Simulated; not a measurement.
# HfO2 (111) on Pb(111): work function and capacitance

Wanted: Δφ, ε and EOT of HfO2 (111) on Pb(111).

Calculated with an electronic-structure code; plane-wave DFT, PBE, built-in PAW, in the first sound run; inputs show where later runs differ.

### Step 1. Starting point

The cell holds 4 atoms: 4 Pb. Its edges and angles: a = 3.592 Å, b = 3.592 Å, c = 26.398 Å, α = 90.0°, β = 90.0°, γ = 120.0°. Vacuum lies along c.

### Step 2. The bare metal

The metal alone, strained to the film's lattice, gives the work function from which the change is counted. The dipole correction removes the false field that a one-sided slab makes across the periodic vacuum, so each face gets a flat vacuum level of its own.

input.yaml

```yaml
crystal:
  lattice:
    - [3.59210245, 0.0, 0.0]
    - [-1.79605122, 3.11085197, 0.0]
    - [0.0, 0.0, 26.3976740824]
  atoms:
    - { symbol: Pb, position: [0.0, 0.0, 0.3409391286] }
    - { symbol: Pb, position: [0.66666667, 0.33333333, 0.4469797095] }
    - { symbol: Pb, position: [0.33333333, 0.66666667, 0.5530202905] }
    - { symbol: Pb, position: [0.0, 0.0, 0.6590608714] }
kpoints:
  mp_grid: { grid: [12, 12, 1] }
hamiltonian:
  xc: pbe
scf:
  occupations: { method: fermi_dirac, width: 0.1 }
  convergence: { dr2_threshold: 1.0e-09 }
efield:
  axis: 3
  dipole_correction: true
  ramp_position: 0.97
  ramp_width: 0.06
relax:
  f_tol: 0.005
  max_steps: 90
  constraints: [{ sites: [0, 1] }]
output:
  write_potential: true
  write_density: true
  volumetric_format: npy
```

The run is started by

```console
dft run input.yaml --threads 4 --pin off --max-ram 12288MiB --backend cpu --events-out ev --progress --plain --runs-dir out
```

Numbers of over 12 decimals in the logs are rounded to 6 here.

The program printed:

```text
Engine: dft, aarch64-unknown-linux-gnu
Pseudopotentials: kind: paw
Pseudopotential: Pb, paw, valence charge 14, recommended cutoff 420 eV (normal), Pb.paw
Functional definition: PBE
  parameter kappa = 0.804
  parameter beta = 0.066725
  exchange = pbe_x(kappa = kappa, mu = beta*pi^2/3)
  correlation = pbe_c(beta = beta)
Crystal: 4 atoms, lattice volume = 294.981 Å³
Basis set: ecut = 420 eV, 5669 PW (Γ), exchange–correlation on 50×50×360 points (8 copies of the dense FFT grid, shifted against one another)
Bands: 34, of which v1, the nominal top of the filled ones, is band 28 counted from 1 (27 counted from 0)
Symmetry: 6 space group operations
k-points: 19 of 144 (time reversal used)
Non-local potential: Pb, projectors of the file, l = 0: 2, l = 1: 2, l = 2: 2, l = 3: 2
PAW form: soft (Blöchl's): semilocal exchange-correlation on the pseudo side does not see the compensation charge
PAW one-centre angular grid: Pb, 590 points (default); XC on 64 Gauss nodes
Initial density: superposition of atomic densities (neutral atoms: chi_scale 0, normalization atom), corrected by the library's trained network
Initial wavefunctions: pseudopotential atomic-orbital guess
Functional: x = pbe(κ = 0.804, μ = 0.219515), c = pbe(β = 0.066725)
SCF iter   1: F=—  HF=-47625.318308 eV  |F-HF|=—  |Δ(HF+E_count)|=         —  Δρ=9.85e-4  dr2=9.43e-3  ethr=1.77e-3  p=0.000 e·Å  D=4.92e-14 V/Å  ΔV_dip=-0.00 eV  dr2_dipole=1.70e-8  V_vac-E_F(+/−)=3.73/3.73 eV  ⟨swp⟩=7.9  Hψ=3045  notcnv=0
efield: sawtooth ramp at fractional position 0.9700 (set: `efield.ramp_position`, or a place that a band, a saddle search or an elastic batch's reference lends), width 0.0600; the density the first Hamiltonian is built on has a dipole p = 0.000 e·Å; the dipole correction subtracts the counter field D = 4.92e-14 V/Å, which shifts the + side's vacuum level by -0.00 eV against the − side's; the planar-averaged density in the ramp window peaks in size at 1.3e-5 e/Å³
preconditioner: auto → LDOS  [metal: Δε(μ)=0.046 eV  Ē_g=15.724 eV  σ=0.100 eV  W_gap=0.11  n_scr=34 (ndim 8)  ℏωp=16.2 eV  f_vac=0.528  D(μ)=2.31/eV (n_scr^D=10)  β→1.0]
SCF iter   2: F=—  HF=-47625.319027 eV  |F-HF|=—  |Δ(HF+E_count)|=   7.18e-4  Δρ=4.53e-4  dr2=6.99e-4  ethr=1.68e-5  p=-0.000 e·Å  D=-4.54e-6 V/Å  ΔV_dip=0.00 eV  dr2_dipole=2.31e-8  V_vac-E_F(+/−)=3.84/3.84 eV  ⟨swp⟩=2.3  Hψ=1409  notcnv=0  defer=3
SCF iter   3: F=—  HF=-47625.319162 eV  |F-HF|=—  |Δ(HF+E_count)|=   1.35e-4  Δρ=3.22e-4  dr2=6.67e-4  ethr=1.25e-6  p=-0.000 e·Å  D=-3.69e-7 V/Å  ΔV_dip=0.00 eV  dr2_dipole=1.21e-12  V_vac-E_F(+/−)=3.86/3.86 eV  ⟨swp⟩=2.1  Hψ=1205  notcnv=0  defer=3
SCF iter   4: F=—  HF=-47625.319016 eV  |F-HF|=—  |Δ(HF+E_count)|=   1.46e-4  Δρ=4.45e-5  dr2=6.61e-6  ethr=1.19e-6  p=-0.000 e·Å  D=-6.42e-7 V/Å  ΔV_dip=0.00 eV  dr2_dipole=2.64e-11  V_vac-E_F(+/−)=3.86/3.86 eV  ⟨swp⟩=2.0  Hψ=1167  notcnv=0  defer=3
SCF iter   5: F=—  HF=-47625.319025 eV  |F-HF|=—  |Δ(HF+E_count)|=   8.56e-6  Δρ=1.52e-5  dr2=8.80e-7  ethr=1.18e-8  p=-0.000 e·Å  D=-5.60e-8 V/Å  ΔV_dip=0.00 eV  dr2_dipole=3.98e-12  V_vac-E_F(+/−)=3.86/3.86 eV  ⟨swp⟩=2.1  Hψ=1191  notcnv=0  defer=3
SCF iter   6: F=—  HF=-47625.319055 eV  |F-HF|=—  |Δ(HF+E_count)|=   3.00e-5  Δρ=3.49e-6  dr2=5.02e-8  ethr=1.57e-9  p=-0.000 e·Å  D=-3.49e-8 V/Å  ΔV_dip=0.00 eV  dr2_dipole=2.44e-12  V_vac-E_F(+/−)=3.86/3.86 eV  ⟨swp⟩=2.0  Hψ=1181  notcnv=0  defer=3
SCF iter   7: F=—  HF=-47625.319055 eV  |F-HF|=—  |Δ(HF+E_count)|=   3.19e-8  Δρ=9.86e-7  dr2=4.04e-9  ethr=8.96e-11  p=-0.000 e·Å  D=-1.05e-9 V/Å  ΔV_dip=0.00 eV  dr2_dipole=2.67e-15  V_vac-E_F(+/−)=3.86/3.86 eV  ⟨swp⟩=2.0  Hψ=1188  notcnv=0  defer=3
SCF iter   8: F=-47625.319055 eV  HF=-47625.319055 eV  |F-HF|=1.01e-9  |Δ(HF+E_count)|=   1.24e-8  Δρ=4.19e-7  dr2=6.75e-10  ethr=1.79e-12  p=-0.000 e·Å  D=-1.67e-10 V/Å  ΔV_dip=0.00 eV  dr2_dipole=1.27e-18  V_vac-E_F(+/−)=3.86/3.86 eV  ⟨swp⟩=8.6  Hψ=4120  notcnv=0
SCF 1 converged in 8 iterations: F = -47625.319055 eV  dr2 = 6.75e-10
  greatest PAW one-centre occupation: 0.979 electrons in one spin orbital (limit 2), on the Pb atom at site 3 (counted from 0), in its partial waves of l = 2
relax step   1: F+E_penalty+E_count = -47625.31905469 eV  Δ(F+E_penalty+E_count) = +0.000e0 eV  max|allowed force component| = 2.149e-1 eV/Å  Δτ_max = 0.0000 Å  (8 SCF iters, accepted)
Initial density: handed on by an earlier stage of this run
Initial wavefunctions: those handed on with the density
iter 1 solved again at ethr=2.86e-5 eV; its pass at ethr=3.10e-3 eV (dr2=1.60e-2 eV) is discarded
SCF iter   1: F=—  HF=-47625.333617 eV  |F-HF|=—  |Δ(HF+E_count)|=         —  Δρ=1.05e-3  dr2=1.56e-2  ethr=2.86e-5  p=-0.000 e·Å  D=-1.43e-8 V/Å  ΔV_dip=0.00 eV  dr2_dipole=2.33e-3  V_vac-E_F(+/−)=3.85/3.85 eV  ⟨swp⟩=2.0  Hψ=2698  notcnv=0  defer=2
efield: sawtooth ramp at fractional position 0.9700 (set: `efield.ramp_position`, or a place that a band, a saddle search or an elastic batch's reference lends), width 0.0600; the density the first Hamiltonian is built on has a dipole p = -0.000 e·Å; the dipole correction subtracts the counter field D = -1.43e-8 V/Å, which shifts the + side's vacuum level by +0.00 eV against the − side's; the planar-averaged density in the ramp window peaks in size at 4.0e-7 e/Å³
preconditioner: auto → LDOS  [metal: Δε(μ)=0.120 eV  Ē_g=15.719 eV  σ=0.100 eV  W_gap=0.28  n_scr=34 (ndim 8)  ℏωp=16.2 eV  f_vac=0.524  D(μ)=2.22/eV (n_scr^D=8)  β→1.0]
SCF iter   2: F=—  HF=-47625.332573 eV  |F-HF|=—  |Δ(HF+E_count)|=   1.04e-3  Δρ=3.53e-4  dr2=1.19e-3  ethr=2.79e-5  p=-0.001 e·Å  D=-6.35e-4 V/Å  ΔV_dip=0.02 eV  dr2_dipole=2.94e-4  V_vac-E_F(+/−)=3.88/3.87 eV  ⟨swp⟩=1.6  Hψ=658  notcnv=0  defer=2
SCF iter   3: F=—  HF=-47625.332586 eV  |F-HF|=—  |Δ(HF+E_count)|=   1.33e-5  Δρ=2.64e-4  dr2=3.56e-4  ethr=2.13e-6  p=-0.000 e·Å  D=-2.99e-4 V/Å  ΔV_dip=0.01 eV  dr2_dipole=3.24e-5  V_vac-E_F(+/−)=3.86/3.85 eV  ⟨swp⟩=2.0  Hψ=1191  notcnv=0  defer=2
SCF iter   4: F=—  HF=-47625.332499 eV  |F-HF|=—  |Δ(HF+E_count)|=   8.65e-5  Δρ=3.94e-5  dr2=1.28e-5  ethr=6.36e-7  p=-0.000 e·Å  D=-2.71e-4 V/Å  ΔV_dip=0.01 eV  dr2_dipole=1.67e-6  V_vac-E_F(+/−)=3.86/3.86 eV  ⟨swp⟩=2.0  Hψ=1169  notcnv=0  defer=2
SCF iter   5: F=—  HF=-47625.332505 eV  |F-HF|=—  |Δ(HF+E_count)|=   5.59e-6  Δρ=9.33e-6  dr2=3.16e-7  ethr=2.29e-8  p=-0.000 e·Å  D=-1.95e-4 V/Å  ΔV_dip=0.01 eV  dr2_dipole=5.01e-8  V_vac-E_F(+/−)=3.86/3.86 eV  ⟨swp⟩=2.8  Hψ=1239  notcnv=0  defer=2
[...]
SCF iter   1: F=—  HF=-47625.333987 eV  |F-HF|=—  |Δ(HF+E_count)|=         —  Δρ=3.77e-4  dr2=1.95e-3  ethr=3.40e-5  p=-0.000 e·Å  D=-1.81e-4 V/Å  ΔV_dip=0.00 eV  dr2_dipole=2.60e-4  V_vac-E_F(+/−)=3.86/3.85 eV  ⟨swp⟩=4.8  Hψ=1929  notcnv=0  defer=7
efield: sawtooth ramp at fractional position 0.9700 (set: `efield.ramp_position`, or a place that a band, a saddle search or an elastic batch's reference lends), width 0.0600; the density the first Hamiltonian is built on has a dipole p = -0.000 e·Å; the dipole correction subtracts the counter field D = -1.81e-4 V/Å, which shifts the + side's vacuum level by +0.00 eV against the − side's; the planar-averaged density in the ramp window peaks in size at 3.0e-7 e/Å³
preconditioner: auto → LDOS  [metal: Δε(μ)=0.132 eV  Ē_g=15.720 eV  σ=0.100 eV  W_gap=0.31  n_scr=34 (ndim 8)  ℏωp=16.2 eV  f_vac=0.523  D(μ)=2.20/eV (n_scr^D=8)  β→1.0]
SCF iter   2: F=—  HF=-47625.333848 eV  |F-HF|=—  |Δ(HF+E_count)|=   1.40e-4  Δρ=1.28e-4  dr2=2.58e-4  ethr=3.49e-6  p=-0.001 e·Å  D=-3.86e-4 V/Å  ΔV_dip=0.01 eV  dr2_dipole=9.47e-5  V_vac-E_F(+/−)=3.87/3.86 eV  ⟨swp⟩=1.0  Hψ=798  notcnv=0  defer=6
SCF iter   3: F=—  HF=-47625.333847 eV  |F-HF|=—  |Δ(HF+E_count)|=   6.52e-7  Δρ=9.11e-5  dr2=4.17e-5  ethr=4.60e-7  p=-0.001 e·Å  D=-3.86e-4 V/Å  ΔV_dip=0.01 eV  dr2_dipole=5.02e-6  V_vac-E_F(+/−)=3.86/3.85 eV  ⟨swp⟩=2.0  Hψ=1169  notcnv=0  defer=6
SCF iter   4: F=—  HF=-47625.333840 eV  |F-HF|=—  |Δ(HF+E_count)|=   7.30e-6  Δρ=1.74e-5  dr2=2.88e-6  ethr=7.45e-8  p=-0.001 e·Å  D=-3.42e-4 V/Å  ΔV_dip=0.01 eV  dr2_dipole=4.98e-7  V_vac-E_F(+/−)=3.86/3.85 eV  ⟨swp⟩=2.1  Hψ=1172  notcnv=0  defer=6
SCF iter   5: F=—  HF=-47625.333869 eV  |F-HF|=—  |Δ(HF+E_count)|=   2.93e-5  Δρ=3.68e-6  dr2=5.38e-8  ethr=5.14e-9  p=-0.001 e·Å  D=-3.20e-4 V/Å  ΔV_dip=0.01 eV  dr2_dipole=6.04e-9  V_vac-E_F(+/−)=3.86/3.85 eV  ⟨swp⟩=2.8  Hψ=1209  notcnv=0  defer=6
SCF iter   6: F=—  HF=-47625.333869 eV  |F-HF|=—  |Δ(HF+E_count)|=   6.03e-8  Δρ=1.25e-6  dr2=1.06e-8  ethr=9.61e-11  p=-0.001 e·Å  D=-3.13e-4 V/Å  ΔV_dip=0.01 eV  dr2_dipole=2.36e-9  V_vac-E_F(+/−)=3.86/3.85 eV  ⟨swp⟩=2.3  Hψ=1161  notcnv=0  defer=6
SCF iter   7: F=-47625.333869 eV  HF=-47625.333869 eV  |F-HF|=4.29e-10  |Δ(HF+E_count)|=   1.59e-9  Δρ=2.97e-7  dr2=2.65e-10  ethr=1.79e-12  p=-0.001 e·Å  D=-3.10e-4 V/Å  ΔV_dip=0.01 eV  dr2_dipole=1.13e-12  V_vac-E_F(+/−)=3.86/3.85 eV  ⟨swp⟩=6.7  Hψ=4326  notcnv=0
SCF 3 converged in 7 iterations: F = -47625.333869 eV  dr2 = 2.65e-10
relax step   3: F+E_penalty+E_count = -47625.33386892 eV  Δ(F+E_penalty+E_count) = -1.341e-3 eV  max|allowed force component| = 7.784e-3 eV/Å  Δτ_max = 0.0439 Å  (7 SCF iters, accepted)
SCF iter   1: F=—  HF=-47625.333900 eV  |F-HF|=—  |Δ(HF+E_count)|=         —  Δρ=9.45e-5  dr2=9.76e-5  ethr=2.34e-6  p=-0.001 e·Å  D=-3.10e-4 V/Å  ΔV_dip=0.01 eV  dr2_dipole=1.04e-5  V_vac-E_F(+/−)=3.86/3.85 eV  ⟨swp⟩=3.7  Hψ=1686  notcnv=0  defer=8
efield: sawtooth ramp at fractional position 0.9700 (set: `efield.ramp_position`, or a place that a band, a saddle search or an elastic batch's reference lends), width 0.0600; the density the first Hamiltonian is built on has a dipole p = -0.001 e·Å; the dipole correction subtracts the counter field D = -3.10e-4 V/Å, which shifts the + side's vacuum level by +0.01 eV against the − side's; the planar-averaged density in the ramp window peaks in size at 2.9e-7 e/Å³
preconditioner: auto → LDOS  [metal: Δε(μ)=0.133 eV  Ē_g=15.719 eV  σ=0.100 eV  W_gap=0.31  n_scr=34 (ndim 8)  ℏωp=16.2 eV  f_vac=0.523  D(μ)=2.19/eV (n_scr^D=8)  β→1.0]
SCF iter   2: F=—  HF=-47625.333900 eV  |F-HF|=—  |Δ(HF+E_count)|=   4.51e-7  Δρ=3.12e-5  dr2=1.02e-5  ethr=1.74e-7  p=-0.001 e·Å  D=-3.47e-4 V/Å  ΔV_dip=0.01 eV  dr2_dipole=3.23e-6  V_vac-E_F(+/−)=3.86/3.85 eV  ⟨swp⟩=1.5  Hψ=1006  notcnv=0  defer=8
SCF iter   3: F=—  HF=-47625.333900 eV  |F-HF|=—  |Δ(HF+E_count)|=   1.21e-7  Δρ=2.34e-5  dr2=2.87e-6  ethr=1.83e-8  p=-0.001 e·Å  D=-3.31e-4 V/Å  ΔV_dip=0.01 eV  dr2_dipole=3.48e-7  V_vac-E_F(+/−)=3.86/3.85 eV  ⟨swp⟩=2.1  Hψ=1174  notcnv=0  defer=8
SCF iter   4: F=—  HF=-47625.333925 eV  |F-HF|=—  |Δ(HF+E_count)|=   2.47e-5  Δρ=3.22e-6  dr2=9.76e-8  ethr=5.12e-9  p=-0.001 e·Å  D=-3.23e-4 V/Å  ΔV_dip=0.01 eV  dr2_dipole=1.88e-8  V_vac-E_F(+/−)=3.86/3.85 eV  ⟨swp⟩=2.1  Hψ=1169  notcnv=0  defer=8
SCF iter   5: F=—  HF=-47625.333925 eV  |F-HF|=—  |Δ(HF+E_count)|=   3.46e-8  Δρ=7.89e-7  dr2=2.85e-9  ethr=1.74e-10  p=-0.001 e·Å  D=-3.17e-4 V/Å  ΔV_dip=0.01 eV  dr2_dipole=6.53e-10  V_vac-E_F(+/−)=3.86/3.85 eV  ⟨swp⟩=2.8  Hψ=1185  notcnv=0  defer=8
SCF iter   6: F=-47625.333925 eV  HF=-47625.333925 eV  |F-HF|=3.71e-10  |Δ(HF+E_count)|=   5.26e-9  Δρ=2.23e-7  dr2=2.49e-10  ethr=1.79e-12  p=-0.001 e·Å  D=-3.16e-4 V/Å  ΔV_dip=0.01 eV  dr2_dipole=4.28e-11  V_vac-E_F(+/−)=3.86/3.85 eV  ⟨swp⟩=8.1  Hψ=3916  notcnv=0
SCF 4 converged in 6 iterations: F = -47625.333925 eV  dr2 = 2.49e-10
relax step   4: F+E_penalty+E_count = -47625.33392501 eV  Δ(F+E_penalty+E_count) = -5.609e-5 eV  max|allowed force component| = 1.127e-3 eV/Å  Δτ_max = 0.0097 Å  (6 SCF iters, accepted)
NSCF: frozen V_eff on 19 k-points
the band table was solved once a step of the walk had ended and its energy, with any forces and stress, was formed, with the checks that follow a solve (3066 applications of the Hamiltonian). They found nothing against the state; the energy, forces and stress were not computed again (output.eigenvalues in the input reference)
SCF converged after 6 iterations
Free energy (F): -47625.333925 eV
Harris-Foulkes:  -47625.333925 eV  (|F-HF|=3.71e-10)
Internal energy: -47625.262128 eV  (E = F + TS)
E sigma→0 (E₀):  -47625.298026 eV
Entropy (-TS):   -0.071797 eV (-17.949 meV/atom)
Fermi energy:    2.234887 eV
Dipole field:    D = -0.000308 V/Å  (p = -0.000503 e·Å, saw-weighted, corrected)
Work function:   Φ+ = 3.8611 eV   Φ− = 3.8530 eV
Levels:          The Fermi level and band energies are counted from a zero that moves with the ramp; work functions are not
--- Per-component energies (eV) ---
  E_band       = -629.969164
  E_kinetic    = 1151.738142
  E_local      = -41438.532790  (includes V_loc(G=0)·N_el)
  E_nonlocal   = 1397.942935
  E_hartree    = 20061.950750
  E_xc         = -880.978550
  E_vxc        = -526.985212  (∫ρ·V_xc dr)
  E_paw        = -41621.657500  (= ΣΔE_a)
  E_vpaw       = -1338.034701  (= ΣTr[D̂ρ^β])
  E_aug_tail   = 0.000194  (compensation charges beyond the density's cutoff)
  E_efield     = 0.000000  (sawtooth field / dipole correction)
  E_vefield    = 0.001299  (∫n·V_field dr)
  E_ewald      = 13704.274692
  E_smearing   = -0.071797  (= −TS)
  E_closure    = -0.000000  (closes the sum)
  Σ components = -47625.333925   (vs F -47625.333925, Δ=0.00e0)
--- Forces (eV/Å), atoms counted from 1 ---
  atom   1  Pb     0.00000000     0.00000000     0.05865778
  atom   2  Pb     0.00000000    -0.00000000    -0.06047825
  atom   3  Pb    -0.00000000     0.00000000     0.00069470
  atom   4  Pb     0.00000000    -0.00000000     0.00112684
  max |Σ_I F_I| component: 1.06e-6 eV/Å
--- Band table (eV; the first three rows and the last of 19) ---
  k-point 0: bands = [... 24 lower, -0.8740, 0.9562, 3.4741, 5.3105, 5.8798, 6.8010, 6.8314, 7.4855, ... 2 higher]
  k-point 1: bands = [... 24 lower, -0.7525, 1.0543, 3.5232, 5.3723, 5.9572, 6.2801, 6.6108, 6.8818, ... 2 higher]
  k-point 2: bands = [... 24 lower, -0.3977, 1.3203, 3.4272, 4.3933, 4.6932, 5.5035, 5.8593, 6.2452, ... 2 higher]
  k-point 18: bands = [... 24 lower, 0.0360, 0.0564, 0.2442, 0.9106, 0.9122, 1.3559, 2.1077, 2.1261, ... 2 higher]
--- Relaxed structure (4 steps of the walk, 4 accepted, 0 SCFs on fresh bases) ---
  F+E_penalty+E_count = -47625.33392501 eV   max|allowed force component| = 1.127e-3 eV/Å
  atoms:
    - { symbol: Pb, position: [0.0, 0.0, 0.340939] }
    - { symbol: Pb, position: [0.666667, 0.333333, 0.446980] }
    - { symbol: Pb, position: [0.333333, 0.666667, 0.559504] }
    - { symbol: Pb, position: [-1.3362525298322736e-18, 0, 0.663974] }
```

Elapsed: 15 s, on 4 threads of Arm Neoverse V1, shared host; peak memory 0.64 GiB.

Step by step:

```
step  energy less that of the first step (eV)  largest force component (eV/Å)
   1                                   0.0000                          0.2149
   2                                  -0.0135                          0.0633
   3                                  -0.0148                          0.0078
   4                                  -0.0149                          0.0011
```

The run keeps the 6 symmetry operations that it works with, so distortions that break them were not tested.

The atoms that moved most (Å):

```
atom     dx     dy     dz  length
 Pb3  0.000  0.000  0.171   0.171
 Pb4  0.000  0.000  0.130   0.130
```

Numbers from this step:

```
energy at zero smearing   : -47625.2980 eV
work function, upper face : 3.861 eV
dipole along the normal   : -5.03e-4 e·Å
```

Running mean over 2.799 and then 2.933 Å of the planar mean; the ramp of the sawtooth is left out. Electron's electrostatic potential energy less the Fermi level against z:

```
z (Å)  electron's electrostatic potential energy less the Fermi level (eV)
  3.5                                                                 3.85
  4.0                                                                 3.85
  4.5                                                                 3.83
  5.0                                                                 3.79
  5.5                                                                 3.64
  6.0                                                                 3.19
  6.5                                                                 2.30
  7.0                                                                 1.03
  7.5                                                               -0.437
  8.0                                                                -1.91
  8.5                                                                -3.27
  9.0                                                                -4.30
  9.5                                                                -4.90
 10.0                                                                -5.12
 10.5                                                                -5.16
 11.0                                                                -5.14
 11.5                                                                -5.03
 12.0                                                                -4.89
 12.5                                                                -4.76
 13.0                                                                -4.71
 13.5                                                                -4.71
 14.0                                                                -4.77
 14.5                                                                -4.91
 15.0                                                                -5.10
 15.5                                                                -5.24
 16.0                                                                -5.28
 16.5                                                                -5.24
 17.0                                                                -5.02
 17.5                                                                -4.41
 18.0                                                                -3.37
 18.5                                                                -1.99
 19.0                                                               -0.512
 19.5                                                                0.958
 20.0                                                                 2.25
 20.5                                                                 3.16
 21.0                                                                 3.64
 21.5                                                                 3.79
 22.0                                                                 3.84
 22.5                                                                 3.85
 23.0                                                                 3.86
```

The relaxation took 4 steps and lowered the energy by 0.015 eV; the largest force on the free atoms ends at 0.0011 eV/Å.

The work function of the upper face is 3.86 eV.

[end of part 1 of 6]

[Logs are printed without paths, hosts, clocks, repeated set-up lines and the standing remarks that a program may print on its own settings, such as how far it seeks lower states.]

[Hosts, paths, dates, database ids (printed as entryN), source tags and the programs' standing remarks are cut or masked in the printed files.]

[Maps of the electrostatic potential energy from the program leave out the sawtooth potential of an applied field or a dipole correction, so their vacuum need not be flat; planar profiles and work functions include it.]
